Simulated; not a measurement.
# Pb/HfS2/Pb: the effect of an inserted layer, part 2 of 3

The clean Pb/HfS2/Pb junction against two with a changed interface. Both electrodes are Pb fcc(111); the barrier is HfS2 1T layers (two layers in the relaxed core). In the first transport cell, after relaxation, the nearest pair of electrode and barrier is Pb–S at 3.61 Å, at a slant, too long for a bond, at the lower face and Pb–S at 3.61 Å, at a slant, too long for a bond, at the upper one. A gap without bonds adds to the barrier. Added layers are forced onto the same net, whatever their own spacing. All share a net of side 3.63 Å, which strains the lower electrode by +2.1 % and the barrier by +0.0 %, against typed lattice constants near PBE's. The first steps treat the bulk electrodes alone.

PBE+D3(BJ) DFT, plane waves, PAW files (the session's first sound run).

So far, transmission at the Fermi level (a spin, zone mean): step 4 (transmission over a wide range of energy, inserted clean, atomic planes in the …) 0.0528; step 5 (conductance on a fine mesh, inserted clean, atomic planes in the barrier 6) 0.0638.

## 6. Relaxation, 15 atoms, inserted 1 monolayer of Al at the left face

This step: PBE+D3(BJ) DFT, plane waves, PAW files.

System of this step: Pb/1 monolayer of Al/HfS2/Pb. The cell holds 15 atoms: 8 Pb, 1 Al, 4 S and 2 Hf. Its edges and angles: a = 3.630 Å, b = 3.630 Å, c = 49.457 Å, α = 90.0°, β = 90.0°, γ = 120.0°. Vacuum lies along c.

The new interface needs a relaxation of its own, since bond lengths at the faces set the dipole and the overlap. A short slab in vacuum serves: only the barrier and the layers next to it are taken over, and later cells can add or drop layers in the barrier's middle. The dipole correction removes the field that unlike faces would set up across the vacuum. Dispersion is added because the sheets are held by van der Waals forces.

File input.yaml:

```yaml
crystal:
  lattice:
    - [3.63, 0.0, 0.0]
    - [-1.815, 3.1436722157, 0.0]
    - [0.0, 0.0, 49.4570368699]
  atoms:
    - { symbol: Pb, position: [0.0, 0.0, 0.1617565569] }
    - { symbol: Pb, position: [0.33333333, 0.66666667, 0.2196290968] }
    - { symbol: Pb, position: [0.66666667, 0.33333333, 0.2775016367] }
    - { symbol: Pb, position: [0.0, 0.0, 0.3353741766] }
    - { symbol: Al, position: [0.33333333, 0.66666667, 0.3704310854] }
    - { symbol: S, position: [0.33333333, 0.66666667, 0.4290678373] }
    - { symbol: Hf, position: [0.0, 0.0, 0.4583862133] }
    - { symbol: S, position: [0.66666667, 0.33333333, 0.4877045892] }
    - { symbol: S, position: [0.33333333, 0.66666667, 0.5473523196] }
    - { symbol: Hf, position: [0.0, 0.0, 0.5766706955] }
    - { symbol: S, position: [0.66666667, 0.33333333, 0.6059890715] }
    - { symbol: Pb, position: [0.0, 0.0, 0.6646258234] }
    - { symbol: Pb, position: [0.33333333, 0.66666667, 0.7224983633] }
    - { symbol: Pb, position: [0.66666667, 0.33333333, 0.7803709032] }
    - { symbol: Pb, position: [0.0, 0.0, 0.8382434431] }
kpoints:
  mp_grid: { grid: [8, 8, 1] }
scf:
  occupations: { method: fermi_dirac, width: 0.1 }
  max_iter: 150
hamiltonian:
  xc: pbe
  dispersion: d3bj
efield:
  axis: 3
  dipole_correction: true
relax:
  f_tol: 0.04
  max_steps: 60
output:
  forces: true
```

On the command line:

```sh
> dft run input.yaml --threads 4 --pin off --max-ram 10240MiB --backend cpu --events-out ev --progress --plain --runs-dir out
```

Wall time 2.7 min (4 threads of Arm Neoverse N1, shared host); peak memory 1.7 GiB.

This run has no spin polarisation although its electron count is odd.

Relaxation path:

| step | energy less that of the first step (eV) | largest force component (eV/Å) |
| --- | --- | --- |
| 1 | 0.0000 | 1.9548 |
| 2 | -0.4366 | 1.0824 |
| 3 | -0.5794 | 0.1166 |
| 4 | -0.5893 | 0.1352 |
| 5 | -0.5958 | 0.0451 |
| 6 | -0.5963 | 0.0182 |

The run keeps the 6 symmetry operations that it works with, so distortions that break them were not tested.

The atoms that moved most (Å):

| atom | dx | dy | dz | length |
| --- | --- | --- | --- | --- |
| Al5 | 0.000 | 0.000 | 0.489 | 0.489 |
| Pb3 | 0.000 | 0.000 | -0.132 | 0.132 |
| Pb15 | 0.000 | 0.000 | -0.116 | 0.116 |
| Hf10 | 0.000 | 0.000 | -0.080 | 0.080 |
| Hf7 | 0.000 | 0.000 | 0.077 | 0.077 |
| Pb14 | 0.000 | 0.000 | -0.075 | 0.075 |
| S9 | 0.000 | 0.000 | -0.063 | 0.063 |
| Pb2 | 0.000 | 0.000 | -0.048 | 0.048 |

Numbers from this step:

```
free energy  : -130852.8928 eV
Fermi energy : 6.283 eV
```

The largest force component on a free atom ends at 0.018 eV/Å. At one or more of this run's solves the program warned of density in the dipole ramp over its bound, where dipole, forces and levels can be off.

## 7. T(E) of the junction, inserted 1 monolayer of Al at the left face, gap between the electrodes 16.35 Å

This step: PBE DFT, plane waves, PAW files; ballistic transmission by layer matching between semi-infinite leads.

System of this step: Pb/1 monolayer of Al/HfS2/Pb. The cell holds 23 atoms: 16 Pb, 1 Al, 4 S and 2 Hf. Cell: a = 3.630 Å, b = 3.630 Å, c = 69.392 Å, α = 90.0°, β = 90.0°, γ = 120.0°. Regions: left electrode, 8 atoms (8 Pb); barrier, 7 atoms (1 Al, 4 S and 2 Hf); right electrode, 8 atoms (8 Pb). Vacuum lies along c.

A wide window again for the changed junction, to set beside the clean one.

File input.yaml:

```yaml
crystal:
  lattice:
    - [3.63, 0.0, 0.0]
    - [-1.815, 3.1436722157, 0.0]
    - [0.0, 0.0, 69.3915250227]
  atoms:
    - { symbol: Pb, position: [0.66666667, 0.33333333, 0.1008768722] }
    - { symbol: Pb, position: [0.0, 0.0, 0.1408375642] }
    - { symbol: Pb, position: [0.33333333, 0.66666667, 0.1807982562] }
    - { symbol: Pb, position: [0.66666667, 0.33333333, 0.2207589482] }
    - { symbol: Pb, position: [0.0, 0.0, 0.2607196402] }
    - { symbol: Pb, position: [0.33333333, 0.66666667, 0.3006803322] }
    - { symbol: Pb, position: [0.66666667, 0.33333333, 0.3406410242] }
    - { symbol: Pb, position: [0.0, 0.0, 0.3831922509] }
    - { symbol: Al, position: [0.33333333, 0.66666667, 0.4158200624] }
    - { symbol: S, position: [0.33333333, 0.66666667, 0.4505518281] }
    - { symbol: Hf, position: [0.0, 0.0, 0.472569995] }
    - { symbol: S, position: [0.66666667, 0.33333333, 0.4929354437] }
    - { symbol: S, position: [0.33333333, 0.66666667, 0.5339631473] }
    - { symbol: Hf, position: [0.0, 0.0, 0.5546164947] }
    - { symbol: S, position: [0.66666667, 0.33333333, 0.5760263709] }
    - { symbol: Pb, position: [0.0, 0.0, 0.6187415066] }
    - { symbol: Pb, position: [0.33333333, 0.66666667, 0.6593589758] }
    - { symbol: Pb, position: [0.66666667, 0.33333333, 0.6993196678] }
    - { symbol: Pb, position: [0.0, 0.0, 0.7392803598] }
    - { symbol: Pb, position: [0.33333333, 0.66666667, 0.7792410518] }
    - { symbol: Pb, position: [0.66666667, 0.33333333, 0.8192017438] }
    - { symbol: Pb, position: [0.0, 0.0, 0.8591624358] }
    - { symbol: Pb, position: [0.33333333, 0.66666667, 0.8991231278] }
kpoints:
  mp_grid: { grid: [8, 8, 1] }
scf:
  occupations: { method: fermi_dirac, width: 0.1 }
  max_iter: 150
hamiltonian:
  xc: pbe
output:
  transmission:
    kmesh: [12, 12]
    e_range: [-4, 2]
    de: 0.1
    leads: [[3, 4], [19, 20]]
  dos: { projected: true, e_range: [-6, 5], de: 0.05 }
  write_potential: true
  write_density: true
  volumetric_format: npy
  elf: true
```

It took 4.7 min on 4 threads; peak memory 3.6 GiB; 18 min of CPU time.

Numbers from this step:

| Property | Result |
| --- | --- |
| free energy | -226099.1751 eV |
| Fermi energy | 7.956 eV |
| transmission at the Fermi level (a spin, zone mean) | 0.02477 |
| channels of the lower lead | 1.382 |
| channels of the upper lead | 1.382 |
| potential step in the lower lead | 24.7 meV |
| potential step in the upper lead | 37.8 meV |

One spin. The transmission, zone mean by energy, zero at the Fermi level:

| energy (eV) | transmission, zone mean |
| --- | --- |
| -4.00 | 4.4e-4 |
| -3.80 | 0.0121 |
| -3.60 | 0.0156 |
| -3.40 | 0.0309 |
| -3.20 | 0.0362 |
| -3.00 | 0.0875 |
| -2.80 | 0.109 |
| -2.70 | 0.114 |
| -2.60 | 0.0776 |
| -2.30 | 0.0795 |
| -2.20 | 0.0915 |
| -2.10 | 0.0710 |
| -1.90 | 0.0519 |
| -1.70 | 0.0170 |
| -1.50 | 0.00930 |
| -1.30 | 0.00433 |
| -1.10 | 0.00300 |
| -0.90 | 0.00245 |
| -0.70 | 0.00224 |
| -0.50 | 0.00299 |
| -0.30 | 0.00678 |
| -0.10 | 0.0212 |
| 0.00 | 0.0248 |
| 0.10 | 0.0507 |
| 0.30 | 0.0274 |
| 0.60 | 0.0377 |
| 0.80 | 0.0590 |
| 1.00 | 0.0593 |
| 1.20 | 0.0915 |
| 1.40 | 0.0494 |
| 1.60 | 0.0562 |
| 1.80 | 0.0870 |
| 2.00 | 0.116 |

One spin. Table of open channels, zone mean by energy, zero at the Fermi level:

| energy (eV) | lower lead | upper lead |
| --- | --- | --- |
| -4.00 | 0.0208 | 0.0208 |
| -3.70 | 0.236 | 0.194 |
| -3.40 | 0.319 | 0.278 |
| -3.10 | 0.590 | 0.507 |
| -2.90 | 0.799 | 0.757 |
| -2.60 | 1.01 | 0.924 |
| -2.30 | 1.55 | 1.55 |
| -2.00 | 1.59 | 1.59 |
| -1.70 | 1.22 | 1.26 |
| -1.40 | 0.924 | 0.924 |
| -1.10 | 1.17 | 1.22 |
| -0.90 | 1.26 | 1.09 |
| -0.60 | 1.34 | 1.34 |
| -0.30 | 1.30 | 1.30 |
| 0.00 | 1.38 | 1.38 |
| 0.30 | 1.34 | 1.34 |
| 0.60 | 1.55 | 1.47 |
| 0.90 | 1.76 | 1.76 |
| 1.10 | 1.72 | 1.67 |
| 1.40 | 1.72 | 1.72 |
| 1.70 | 1.99 | 1.94 |
| 2.00 | 2.07 | 2.03 |

Transmission over k1 and k2. At 0.0000 eV from the Fermi level; zeros and values more than six decades under the largest are shown at that floor.

log10 of the mean of each cell; the least values stand at a floor. Values, 12 rows by 12 columns:
```
-1.2 -1.6 -0.9 -2.7 -2.7 -0.9 -1.6 -1.2 -1.8 -4.1 -4.1 -1.8
-3.0 -0.9 -1.0 -1.7 -4.1 -1.7 -1.0 -0.9 -3.0 -4.1 -3.7 -4.1
-6.9 -2.7 -1.7 -1.6 -2.8 -2.8 -1.6 -1.7 -2.7 -6.9 -4.1 -4.1
-3.0 -2.7 -4.1 -2.8 -2.5 -2.3 -2.5 -2.8 -4.1 -2.7 -3.0 -1.8
-1.2 -0.9 -1.7 -2.8 -2.3 -1.7 -1.7 -2.3 -2.8 -1.7 -0.9 -1.2
-6.9 -1.6 -1.0 -1.6 -2.5 -1.7 -1.4 -1.7 -2.5 -1.6 -1.0 -1.6
-1.2 -1.2 -0.9 -1.7 -2.8 -2.3 -1.7 -1.7 -2.3 -2.8 -1.7 -0.9
-3.0 -1.8 -3.0 -2.7 -4.1 -2.8 -2.5 -2.3 -2.5 -2.8 -4.1 -2.7
-6.9 -4.1 -4.1 -6.9 -2.7 -1.7 -1.6 -2.8 -2.8 -1.6 -1.7 -2.7
-3.0 -4.1 -3.7 -4.1 -3.0 -0.9 -1.0 -1.7 -4.1 -1.7 -1.0 -0.9
-1.2 -1.8 -4.1 -4.1 -1.8 -1.2 -1.6 -0.9 -2.7 -2.7 -0.9 -1.6
-6.9 -1.2 -3.0 -6.9 -3.0 -1.2 -6.9 -1.2 -3.0 -6.9 -3.0 -1.2
```
Columns: k1 (b1) from -0.5 to 0.417; rows upwards: k2 (b2) from -0.5 to 0.417.

Open channels of the lower lead over k1 and k2. At 0.0000 eV from the Fermi level.

Ten even steps from '0' (0.00) to '9' (3.00):
```
333333339669
336666633696
336633663366
336333336339
336333333633
036633333663
333633333363
393363333363
366336633663
369633666663
396693333333
033333033333
```
Columns: k1 (b1) from -0.5 to 0.417; rows upwards: k2 (b2) from -0.5 to 0.417.

Projected DOS an atom over height of the atomic layer and energy from the Fermi level. Layers: Pb Pb Pb Pb Pb Pb Pb Pb Al S Hf S S Hf S Pb Pb Pb Pb Pb Pb Pb Pb; projections on atoms miss part of the total, and the computed bands can run out at the top of the range; a column is the mean of 2 neighbouring layers, the last of those left over.

Ten even steps from '0' (0.00 states/eV) to '9' (1.45 states/eV), each cell a mean:
```
000000000000
111100111111
222212211212
323324423333
444428934545
555536535556
545424435456
444424434445
433324423334
433423323435
333323123334
333310012223
333310023334
534310145355
565421555554
233247643332
122348632220
000257970000
000156330000
000036640000
000022420000
000062310000
```
Columns: height of the atomic layer (Å) from 8.39 to 62.4 (not evenly spaced); rows upwards: energy from the Fermi level (eV) from -6 to 5.

Electrostatic potential energy in the ca plane at fractional y = 0.667, with atoms of Pb and Al and S within 0.2 Å of it. With pseudopotentials it is smooth inside the atoms' cores, unlike the true potential.

Ten even steps from '0' (-27 eV) to '9' (12 eV), each cell a mean:
```
78998865688999999999987666788899999998766778
68898765688999999999987656777899999998755677
78999877788988899999887767788999999988766788
89999888888865678886578888899999998667888889
99999999998644457740016889999999984002789999
99999999997457646610104899999999971010589999
99999999998556547720005899999999972000589999
99999988898754468863247888999999996324788899
88999887888887789998888777889999999888877888
```
Columns run along c (16.0 Å, from fractional 0.35 to 0.58 of the cell; values clipped at the 3rd and 97th percentile), rows up along a (3.6 Å). Atoms in or near the plane, at fractional coordinates: Al at (0.42, 0.33), S at (0.45, 0.33), S at (0.53, 0.33).

Valence density in the ca plane at fractional y = 0.667, with atoms of Pb and Al and S within 0.2 Å of it. It is the smooth field of the valence electrons, not physical close to the nuclei.

Ten steps, logarithmic in the rise over the least value, from '0' (0.0 e/Å³) to '9' (8.4 e/Å³), each cell a mean:
```
33332100012223333333210123432111111111123333
34432100011123433443211123432111111111123443
33321000122223333332110123332111222211122332
22211001344432222221100012221112455432112221
11100013455543211110000001111123688753111111
10000013553553210000000001111124799863111110
10000013554553211000000001111124799853111110
11110012455543211111000011111113567642111111
22221001233332222222100112222112234321112222
```
Columns run along c (16.0 Å, from fractional 0.48 to 0.71 of the cell), rows up along a (3.6 Å). Atoms in or near the plane, at fractional coordinates: S at (0.53, 0.33), Pb at (0.66, 0.33).

ELF in the ca plane at fractional y = 0.667, with atoms of Pb and Al and S within 0.2 Å of it. It is the smooth field of the valence electrons, not physical close to the nuclei.

Values, 5 rows by 16 columns, each cell a mean:
```
0.33 0.25 0.38 0.30 0.41 0.30 0.09 0.21 0.12 0.37 0.79 0.27 0.12 0.18 0.14 0.53
0.30 0.22 0.34 0.31 0.59 0.43 0.34 0.58 0.18 0.31 0.64 0.18 0.44 0.52 0.14 0.45
0.18 0.12 0.21 0.41 0.51 0.41 0.76 0.65 0.51 0.17 0.14 0.19 0.81 0.67 0.42 0.15
0.15 0.10 0.18 0.44 0.41 0.39 0.81 0.40 0.57 0.13 0.05 0.25 0.77 0.48 0.50 0.09
0.25 0.18 0.30 0.35 0.66 0.48 0.56 0.79 0.31 0.25 0.43 0.12 0.69 0.74 0.23 0.33
```
Columns run along c (16.0 Å, from fractional 0.35 to 0.58 of the cell), rows up along a (3.6 Å). Atoms in or near the plane, at fractional coordinates: Al at (0.42, 0.33), S at (0.45, 0.33), S at (0.53, 0.33).

At the Fermi level the transmission is 0.025, as a zone mean for one spin on this coarse mesh. In the worse lead the potential repeats within 38 meV, which the program flags as too much for a lead, so G carries that doubt.

## 8. Conductance on a fine mesh, inserted 1 monolayer of Al at the left face, gap between the electrodes 16.35 Å

The conductance of the changed junction, on the mesh and energies of the first conductance run.

input.yaml: that of step 7 with these lines changed.

```diff
@@ -38,10 +38,5 @@
   transmission:
-    kmesh: [12, 12]
-    e_range: [-4, 2]
-    de: 0.1
+    kmesh: [30, 30]
+    e_range: [-0.26, 0.27]
+    de: 0.0375
     leads: [[3, 4], [19, 20]]
-  dos: { projected: true, e_range: [-6, 5], de: 0.05 }
-  write_potential: true
-  write_density: true
-  volumetric_format: npy
-  elf: true
```

Wall time 7 min (4 threads); peak memory 3.3 GiB; 26 min of CPU time.

This step gave:

| Property | Result |
| --- | --- |
| transmission at the Fermi level (a spin, zone mean) | 0.03263 |
| channels of the lower lead | 1.361 |
| channels of the upper lead | 1.361 |
| ballistic conductance of the lower lead | 9.29e14 S/m² |
| junction conductance | 2.07e13 S/m² |
| error estimates by source, in the log's order | 2.8, 0.1, 30.7, 58.9, 10.5 % |
| resistance-area product beyond the leads | 0.04728 Ω um² |

One spin. The transmission, zone mean by energy, zero at the Fermi level:

| energy (eV) | transmission, zone mean |
| --- | --- |
| -0.260 | 0.0161 |
| -0.223 | 0.0198 |
| -0.185 | 0.0214 |
| -0.147 | 0.0170 |
| -0.110 | 0.0190 |
| -0.072 | 0.0222 |
| -0.035 | 0.0304 |
| 0.003 | 0.0326 |
| 0.040 | 0.0288 |
| 0.077 | 0.0297 |
| 0.115 | 0.0393 |
| 0.152 | 0.0336 |
| 0.190 | 0.0317 |
| 0.228 | 0.0316 |
| 0.265 | 0.0335 |

One spin. The open channels, zone mean by energy, zero at the Fermi level:

| energy (eV) | lower lead | upper lead |
| --- | --- | --- |
| -0.260 | 1.35 | 1.33 |
| -0.223 | 1.36 | 1.34 |
| -0.185 | 1.37 | 1.36 |
| -0.147 | 1.35 | 1.37 |
| -0.110 | 1.40 | 1.35 |
| -0.072 | 1.37 | 1.39 |
| -0.035 | 1.36 | 1.37 |
| 0.003 | 1.36 | 1.36 |
| 0.040 | 1.39 | 1.36 |
| 0.077 | 1.37 | 1.36 |
| 0.115 | 1.36 | 1.37 |
| 0.152 | 1.39 | 1.35 |
| 0.190 | 1.40 | 1.37 |
| 0.228 | 1.40 | 1.39 |
| 0.265 | 1.42 | 1.40 |

Transmission over k1 and k2. At 0.0025 eV from the Fermi level; zeros and values more than six decades under the largest are shown at that floor.

log10 of the mean of each cell. Values, 12 rows by 16 columns:
```
-0.8 -0.9 -1.4 -1.6 -3.3 -2.9 -1.3 -1.0 -1.0 -1.0 -2.0 -2.5 -4.2 -3.4 -2.1 -2.5
-2.1 -1.1 -1.1 -1.0 -1.9 -3.1 -1.6 -0.9 -1.2 -1.2 -1.8 -2.8 -3.9 -3.9 -3.3 -2.4
-4.4 -1.9 -1.1 -1.0 -1.5 -2.7 -2.8 -1.5 -1.0 -1.1 -2.1 -3.8 -4.5 -4.0 -3.9 -4.4
-3.6 -3.2 -2.9 -2.4 -2.3 -2.5 -2.7 -2.5 -2.2 -2.3 -3.0 -3.4 -3.5 -3.2 -2.2 -2.3
-1.2 -1.2 -1.4 -2.2 -3.0 -2.4 -1.9 -1.8 -1.9 -2.4 -3.2 -2.5 -1.5 -1.1 -1.8 -1.4
-0.9 -1.3 -1.0 -1.0 -1.9 -2.4 -1.8 -1.5 -1.5 -1.8 -2.3 -2.2 -1.1 -1.0 -1.3 -0.9
-1.0 -0.7 -1.3 -0.9 -1.5 -2.5 -2.3 -1.8 -1.6 -1.6 -2.0 -2.6 -1.8 -1.1 -1.0 -0.9
-2.1 -2.0 -1.7 -1.7 -2.5 -3.2 -3.2 -2.4 -2.1 -2.0 -2.2 -2.7 -3.1 -2.7 -1.9 -1.7
-4.7 -3.3 -3.4 -4.4 -4.3 -3.1 -2.2 -1.5 -1.8 -2.7 -2.9 -2.2 -1.7 -1.7 -2.5 -4.0
-3.6 -4.1 -4.0 -4.0 -4.3 -2.9 -1.2 -0.9 -1.0 -1.6 -3.0 -2.3 -1.1 -0.9 -1.0 -1.4
-1.2 -2.2 -3.1 -4.1 -3.4 -2.1 -1.8 -1.0 -1.3 -1.0 -1.9 -3.1 -1.5 -1.0 -1.3 -1.3
-1.3 -1.0 -2.2 -3.9 -4.2 -2.3 -1.6 -0.8 -1.1 -0.9 -2.0 -3.8 -3.4 -1.6 -1.4 -0.7
```
Columns: k1 (b1) from -0.5 to 0.467; rows upwards: k2 (b2) from -0.5 to 0.467.

G = 2.1e13 S/m² (1/G = 0.0484 Ω µm²), 0.50 times the clean junction. The largest error estimate is 59 %, from the leads' potential steps. In the worse lead the potential repeats within 38 meV, which the program flags as too much for a lead, so G carries that doubt.

## 9. Relaxation, 15 atoms, inserted 1 monolayer of Cu at the left face

This step: PBE+D3(BJ) DFT, plane waves, PAW files.

System of this step: Pb/1 monolayer of Cu/HfS2/Pb. The cell holds 15 atoms: 8 Pb, 1 Cu, 4 S and 2 Hf. Its edges and angles: a = 3.630 Å, b = 3.630 Å, c = 49.625 Å, α = 90.0°, β = 90.0°, γ = 120.0°. Vacuum lies along c.

File input.yaml:

```yaml
crystal:
  lattice:
    - [3.63, 0.0, 0.0]
    - [-1.815, 3.1436722157, 0.0]
    - [0.0, 0.0, 49.6249620872]
  atoms:
    - { symbol: Pb, position: [0.0, 0.0, 0.1612091912] }
    - { symbol: Pb, position: [0.33333333, 0.66666667, 0.218885897] }
    - { symbol: Pb, position: [0.66666667, 0.33333333, 0.2765626028] }
    - { symbol: Pb, position: [0.0, 0.0, 0.3342393086] }
    - { symbol: Cu, position: [0.33333333, 0.66666667, 0.3725614749] }
    - { symbol: S, position: [0.33333333, 0.66666667, 0.4309998067] }
    - { symbol: Hf, position: [0.0, 0.0, 0.4602189726] }
    - { symbol: S, position: [0.66666667, 0.33333333, 0.4894381385] }
    - { symbol: S, position: [0.33333333, 0.66666667, 0.5488840278] }
    - { symbol: Hf, position: [0.0, 0.0, 0.5781031937] }
    - { symbol: S, position: [0.66666667, 0.33333333, 0.6073223596] }
    - { symbol: Pb, position: [0.0, 0.0, 0.6657606914] }
    - { symbol: Pb, position: [0.33333333, 0.66666667, 0.7234373972] }
    - { symbol: Pb, position: [0.66666667, 0.33333333, 0.781114103] }
    - { symbol: Pb, position: [0.0, 0.0, 0.8387908088] }
kpoints:
  mp_grid: { grid: [8, 8, 1] }
scf:
  occupations: { method: fermi_dirac, width: 0.1 }
  max_iter: 150
hamiltonian:
  xc: pbe
  dispersion: d3bj
efield:
  axis: 3
  dipole_correction: true
relax:
  f_tol: 0.04
  max_steps: 60
output:
  forces: true
```

The job ended after 4 min (4 threads; peak memory 1.9 GiB; 16 min of CPU time).

The steps of the relaxation:

| step | energy less that of the first step (eV) | largest force component (eV/Å) |
| --- | --- | --- |
| 1 | 0.0000 | 1.0133 |
| 2 | -0.2431 | 0.5935 |
| 3 | -0.4730 | 0.3597 |
| 4 | -0.5506 | 0.1930 |
| 5 | -0.5915 | 0.0792 |
| 6 | -0.6041 | 0.1672 |
| 7 | -0.6102 | 0.0577 |
| 8 | -0.6108 | 0.0374 |

The run keeps the 6 symmetry operations that it works with, so distortions that break them were not tested.

The atoms that moved most (Å):

| atom | dx | dy | dz | length |
| --- | --- | --- | --- | --- |
| Pb1 | 0.000 | 0.000 | 0.807 | 0.807 |
| Pb2 | 0.000 | 0.000 | 0.734 | 0.734 |
| Pb3 | 0.000 | 0.000 | 0.633 | 0.633 |
| Pb4 | 0.000 | 0.000 | 0.493 | 0.493 |
| Hf10 | 0.000 | 0.000 | -0.415 | 0.415 |
| S9 | 0.000 | 0.000 | -0.400 | 0.400 |
| S11 | 0.000 | 0.000 | -0.383 | 0.383 |
| Cu5 | 0.000 | 0.000 | 0.371 | 0.371 |

The relaxed structure:

```cif
data_structure
_symmetry_space_group_name_H-M 'P 1'
_symmetry_Int_Tables_number 1
_cell_length_a 3.6300
_cell_length_b 3.6300
_cell_length_c 49.6250
_cell_angle_alpha 90.000
_cell_angle_beta 90.000
_cell_angle_gamma 120.000
_cell_volume 566.30
loop_
_atom_site_label
_atom_site_type_symbol
_atom_site_fract_x
_atom_site_fract_y
_atom_site_fract_z
_atom_site_occupancy
Pb1 Pb 0.00000 0.00000 0.17747 1
Pb2 Pb 0.33333 0.66667 0.23367 1
Pb3 Pb 0.66667 0.33333 0.28931 1
Pb4 Pb 0.00000 0.00000 0.34417 1
Cu5 Cu 0.33333 0.66667 0.38004 1
S6 S 0.33333 0.66667 0.42453 1
Hf7 Hf 0.00000 0.00000 0.45487 1
S8 S 0.66667 0.33333 0.48348 1
S9 S 0.33333 0.66667 0.54082 1
Hf10 Hf 0.00000 0.00000 0.56974 1
S11 S 0.66667 0.33333 0.59961 1
Pb12 Pb 0.00000 0.00000 0.66126 1
Pb13 Pb 0.33333 0.66667 0.71957 1
Pb14 Pb 0.66667 0.33333 0.77606 1
Pb15 Pb 0.00000 0.00000 0.83292 1
```

The largest force component on a free atom ends at 0.037 eV/Å. At one or more of this run's solves the program warned of density in the dipole ramp over its bound, where dipole, forces and levels can be off.

[end of part 2 of 3]

[Logs are printed without paths, hosts, clocks, repeated set-up lines and the standing remarks that a program may print on its own settings, such as how far it seeks lower states.]

[Hosts, paths, dates, database ids (printed as entryN), source tags and the programs' standing remarks are cut or masked in the printed files.]
